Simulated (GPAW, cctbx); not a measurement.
## How far are the atoms of TiBS3 from free atoms?

Question: by how much does bonding change the X-ray structure factors of TiBS3, how firmly does DFT give the change, and what does a routine refinement make of it?

The start was made by putting kin elements into a known structure type; the compound need not exist, or be stable, in this form. All numbers below are calculated.

### 1. Find the equilibrium geometry

The density hangs on the geometry, so cell and atoms are relaxed first, with the symmetry held. The cutoff is set higher than for the density because stress converges slowly with plane waves.

Settings: GPAW 26.7.0, PBE, 670 eV, 3×3×3 k-points, Fermi–Dirac width 0.05 eV, BFGS to 0.03 eV/Å.

```text
cell
1.0
    -2.911000000    5.041999901    0.000000000
    -5.822000000    0.000000000    0.000000000
    -2.911000000    1.680666634    6.350666667
Ti S B
2 6 2
Direct
0.000000000 0.000000000 0.000000000
0.500000000 0.500000000 0.500000000
0.463250000 0.750000000 0.750000000
0.750000000 0.036750000 0.750000000
0.036750000 0.463250000 0.750000000
0.536750000 0.250000000 0.250000000
0.250000000 0.963250000 0.250000000
0.963250000 0.536750000 0.250000000
0.750000000 0.750000000 0.750000000
0.250000000 0.250000000 0.250000000
```

```console
$ OMP_NUM_THREADS=1 mpirun -n 4 gpaw python run.py > gpaw.log
```

```text
BFGS:    0      -56.134889        5.207713
BFGS:    1      -57.843494        2.332929
BFGS:    2      -58.387258        0.777317
BFGS:    3      -58.453097        0.721001
...
BFGS:   14      -58.698803        0.148393
BFGS:   15      -58.702341        0.046854
BFGS:   16      -58.702440        0.004448
cell  5.8106 5.8106 6.7896  64.67 64.67 60.00
volume 172.596 A^3, largest force 0.004 eV/A, largest stress 0.03 GPa
```

After 16 steps the volume has changed by -7.4 % and the energy by -2.568 eV; the largest stress left is 0.03 GPa. It took 4.3 min on 4 cores of Arm Neoverse V2 (shared host), peak memory 1.2 GiB.

Relaxed structure: R-3c (no. 167), a = 5.8106 Å, b = 5.8106 Å, c = 17.7087 Å, α = 90.00°, β = 90.00°, γ = 120.00°.

```csv
atom,mult.,x,y,z
Ti1,6,0,0,0
S1,18,0,0.6859,1/4
B1,6,0,0,1/4
```

### 2. Density and charge transfer

X-rays see the whole electron density, so the PAW density is rebuilt with its core regions. Subtracting spherical free atoms from the same code cancels the cores and leaves the deformation density Δρ, the part due to bonding.

Settings: PBE, 550 eV, 4×4×4 k-points, Fermi–Dirac width 0.05 eV; primitive cell of 10 atoms.

```console
$ OMP_NUM_THREADS=1 mpirun -n 4 gpaw python run.py > gpaw.log
```

```text
|iter:   1|       0s |  -59.591782 | +0.31 |       |
|iter:   2|       2s |  -59.385593 | -0.98 | -1.06 |
|iter:   3|       4s |  -58.679647 | -1.53 | -1.12 |
...
|iter:  10|      18s |  -58.552273c| -6.15 | -3.66 |
|iter:  11|      20s |  -58.552275c| -7.12 | -4.52c|
|iter:  12|      21s |  -58.552275c| -7.65c| -4.97c|
```

```text
gpts.py:43: UserWarning: Initial realspace grid (32,32,40) inconsistent with symmetries.
gpts.py:43: UserWarning: Initial realspace grid (32,32,40) inconsistent with symmetries.
gpts.py:43: UserWarning: Initial realspace grid (32,32,40) inconsistent with symmetries.
gpts.py:43: UserWarning: Initial realspace grid (32,32,40) inconsistent with symmetries.
gpts.py:70: UserWarning: Using symmetrized grid: (40,40,40).
gpts.py:70: UserWarning: Using symmetrized grid: (40,40,40).
gpts.py:70: UserWarning: Using symmetrized grid: (40,40,40).
gpts.py:70: UserWarning: Using symmetrized grid: (40,40,40).
grid (80, 80, 80)  electrons 150.000  moved by bonding 2.212 e
deformation density beyond 0.5 A of the nuclei: max 0.301, min -0.167 e/A^3
atom        x       y       z   Voronoi charge  moment
Ti1    0.0000  0.0000  0.0000      0.163       0.00
Ti2    0.5000  0.5000  0.5000      0.163       0.00
S 3    0.4359  0.7500  0.7500     -0.073       0.00
S 4    0.7500  0.0641  0.7500     -0.073       0.00
S 5    0.0641  0.4359  0.7500     -0.073       0.00
S 6    0.5641  0.2500  0.2500     -0.073       0.00
S 7    0.2500  0.9359  0.2500     -0.073       0.00
S 8    0.9359  0.5641  0.2500     -0.073       0.00
B 9    0.7500  0.7500  0.7500      0.057       0.00
B 10   0.2500  0.2500  0.2500      0.057       0.00
mean inner potential of superposed free atoms 14.863 V
total magnetic moment 0.000 muB
```

Deformation density in a plane through the shortest contact of the S atom at the origin, in 0.01 e/Å³ (clipped at ±99); x from -1.6 to 3.4 Å, y from 2.4 down to -2.4 Å:

```text
 -1   .   .  -1  -2   0   1   1   0   0  -1  -1  -1  -1  -1  -2
 -1   .   .   0  -4  -3  -1  -1  -1  -1  -1   0   0   1   2   1
 -2  -1   0   1   0  -1  -1  -2  -2  -2  -1   0   0   0   2   3
 -2  -2   2   7   8   4   0  -2  -3  -3  -1   2   2  -1  -1   1
 -2  -1   4  12  14   5  -3  -1  -1  -4  -2   6   7   1  -2  -1
 -2  -2   0   3   5   .  -8   9  13   3   .   8   6   1  -2  -2
 -2  -3  -5 -10   .   .   .  22  29   .   .   .   1  -2  -3  -3
 -2  -2   0   4   5   .  -8   9  13   3   .   8   6   1  -2  -2
 -2  -1   4  12  14   5  -3  -1  -1  -4  -2   6   7   1  -2  -1
 -2  -2   2   7   8   4   0  -2  -3  -3  -1   2   2  -1  -1   1
 -2  -1   0   1   0  -1  -1  -2  -2  -2  -1   0   0   0   2   3
 -1   .   .   0  -4  -3  -1  -1  -1  -1  -1   0   0   1   2   1
  0   .   .  -1  -2   0   1   1   0   0  -1  -1  -1  -1  -1  -2
```

Atoms in or within 0.15 Å of the plane: Ti (-1.1, -2.2), Ti (-1.1, 2.2), S (0.0, 0.0), B (1.8, 0.0) Å. Dots mark points within about 0.45 Å of a nucleus; large values next to them are atomic features.

S gains most (-0.07 e) and Ti loses most (+0.16 e), as electronegativity suggests. Such charges fall far short of formal ones, since overlapping free atoms already put density on their neighbours. Along the shortest contact from the S atom at the map's origin, S–B at 1.82 Å, Δρ is +0.29 e/Å³ at the midpoint and highest, +0.30, 1.02 Å from S (points within 0.5 Å of a nucleus left out): a bond charge, the mark of covalency. At the midpoints of other shortest contacts it is +0.10 (Ti–S, 2.48 Å) and -0.02 (S–S, 3.16 Å) e/Å³. Point values carry grid noise of about 0.01 e/Å³. The run needed 12 iterations, 34 s.

### 3. From the density to structure factors

The Fourier components of Δρ, added to those of the free atoms, give the static X-ray structure factors; the Mott–Bethe relation turns them into the Fourier components V of the potential that fast electrons feel.

```text
static structure factors of the conventional cell: F in electrons, V (Mott-Bethe) in volts
   h  k  l      d  |F| table  |F| free   |F| DFT   change   |V| free  |V| DFT  change %
   1  0 -2  4.3750    72.412    72.600    72.456   -0.144     1.463    1.487      1.7
   1  0  4  3.3239   141.895   141.786   142.845    1.059     4.008    3.904     -2.6
   0  0  6  2.9514   131.984   132.550   135.870    3.320     4.122    3.866     -6.2
   1  1  0  2.9053    14.179    13.803    13.308   -0.495     0.481    0.518      7.7
   1  1  3  2.6067   174.133   174.431   176.303    1.872     4.296    4.184     -2.6
   2  0  2  2.4202   104.600   104.274   104.119   -0.155     1.803    1.811      0.4
   2  0 -4  2.1875    81.649    81.353    80.894   -0.459     1.847    1.866      1.1
   1  1  6  2.0705   164.468   164.332   162.924   -1.409     3.014    3.067      1.8
   1  0 -8  2.0262   114.668   114.488   115.198    0.709     2.481    2.456     -1.0
   2  1  1  1.8911    32.059    32.120    32.209    0.089     0.667    0.664     -0.4
   2  1 -2  1.8595    79.979    79.767    78.695   -1.072     1.121    1.154      2.9
   2  1  4  1.7475    85.348    85.238    85.059   -0.178     1.686    1.691      0.3
   3  0  0  1.6774   247.549   247.720   246.146   -1.574     4.726    4.766      0.8
   2  1 -5  1.6756    30.128    30.173    29.466   -0.707     0.572    0.590      3.1
```

The largest X-ray change is +3.32 e on 006, 2.5 % of |F|. For electrons V goes as (Z − F)/g², so a change of F counts against Z − F, which is small at low angle and wherever the atoms' terms cancel: |V| of 110 moves by +7.7 % (0.48 to 0.52 V) against -3.6 % in |F|. The last three rows still change by up to 1.57 e; the table stops while the angles are still low. The tabulated Hartree–Fock atoms differ from the free DFT atoms by up to 0.57 e, so the choice of reference atom matters too.

### 4. Which functional?

The same geometry is run with other functionals, to see whether the bonding signal is larger than the spread between approximations. Free atoms are LDA for LDA and PBE otherwise. Any other changed setting is in the row's label.

| run | ΔF 006 (e) | ΔF 113 (e) | ΔF 116 (e) | q(S) (e) | moved (e) | time |
| --- | --- | --- | --- | --- | --- | --- |
| PBE | +3.320 | +1.872 | -1.409 | -0.073 | 2.212 | 34 s |
| LDA | +3.141 | +1.689 | -1.442 | -0.063 | 2.124 | 32 s |
| RPBE | +3.429 | +1.949 | -1.395 | -0.081 | 2.295 | 34 s |

At the base's settings ΔF(006) spans +3.141 to +3.429 e, a spread of 9 % of the PBE value; over the three listed reflections the spread is at most 14 %, so sign and size hold across the functionals. Times are from shared hosts.

### 5. What a spherical-atom refinement makes of it

Routine crystallography fits spherical atoms. To see the bias, intensities are simulated from tabulated atoms plus the DFT change ΔF, so that bonding alone can misfit (10454 reflections of the full sphere, merged to the counts below, to 0.4 Å, 0.5 % proportional noise plus counting noise, assumed isotropic U as listed, Δρ smeared by the mean U) and refined with cctbx over different ranges.

| range | data | R1 | GooF | U Ti1 (true 0.0071) | U S1 (true 0.0078) | U B1 (true 0.0103) | largest shift (Å) | Δρ max, min (e/Å³) |
| --- | --- | --- | --- | --- | --- | --- | --- | --- |
| all data | 951 | 0.0064 | 1.42 | 0.0071 | 0.0078 | 0.0105 | 0.0002 | 0.30, -0.20 |
| low resolution, d > 0.84 | 102 | 0.0074 | 3.38 | 0.0071 | 0.0078 | 0.0103 | 0.0003 | 0.28, -0.13 |
| high order, d < 0.75 | 808 | 0.0064 | 0.95 | 0.0071 | 0.0078 | 0.0105 | 0.0001 | 0.11, -0.11 |
| occupancies free, d > 0.7 | 182 | 0.0061 | 2.62 | 0.0070 | 0.0078 | 0.0108 | 0.0002 | 0.30, -0.15 |

With all data GooF is 1.42, so the misfit of spherical atoms stands above the noise; the top residual peak lies 0.90 Å from S and 0.92 Å from B, between them. No U is off by more than 3 s.u. at low resolution. With Ti1 held at 1 and the scale free, the other occupancies refine to S1 1.001(0.002) and B1 1.015(0.010), within three s.u. of full.

### 6. Answer

Bonding moves 2.21 e in the primitive cell of TiBS3 and changes the structure factors of the conventional cell in the table above by at most 3.32 e (006, 2.5 %), and among reflections above 2 % of the strongest by up to 3.6 % (110). The shortest bond, S–B, has Δρ = +0.29 e/Å³ at its midpoint, a covalent bond charge. At the base's settings ΔF(006) spans +3.141 to +3.429 e, a spread of 9 % of the PBE value; over the three listed reflections the spread is at most 14 %, so sign and size hold across the functionals. With all data GooF is 1.42, so the misfit of spherical atoms stands above the noise. Limits: static density, frozen cores, no spin–orbit coupling; no Hubbard U on Ti.

[Outputs are excerpts: Python notices, other lines and further rows are left out; steps that failed or that the build refused (PBEsol, TPSS) are not shown.]

[Logs are printed without paths, hosts, clocks, repeated set-up lines and the standing remarks that a program may print on its own settings, such as how far it seeks lower states.]
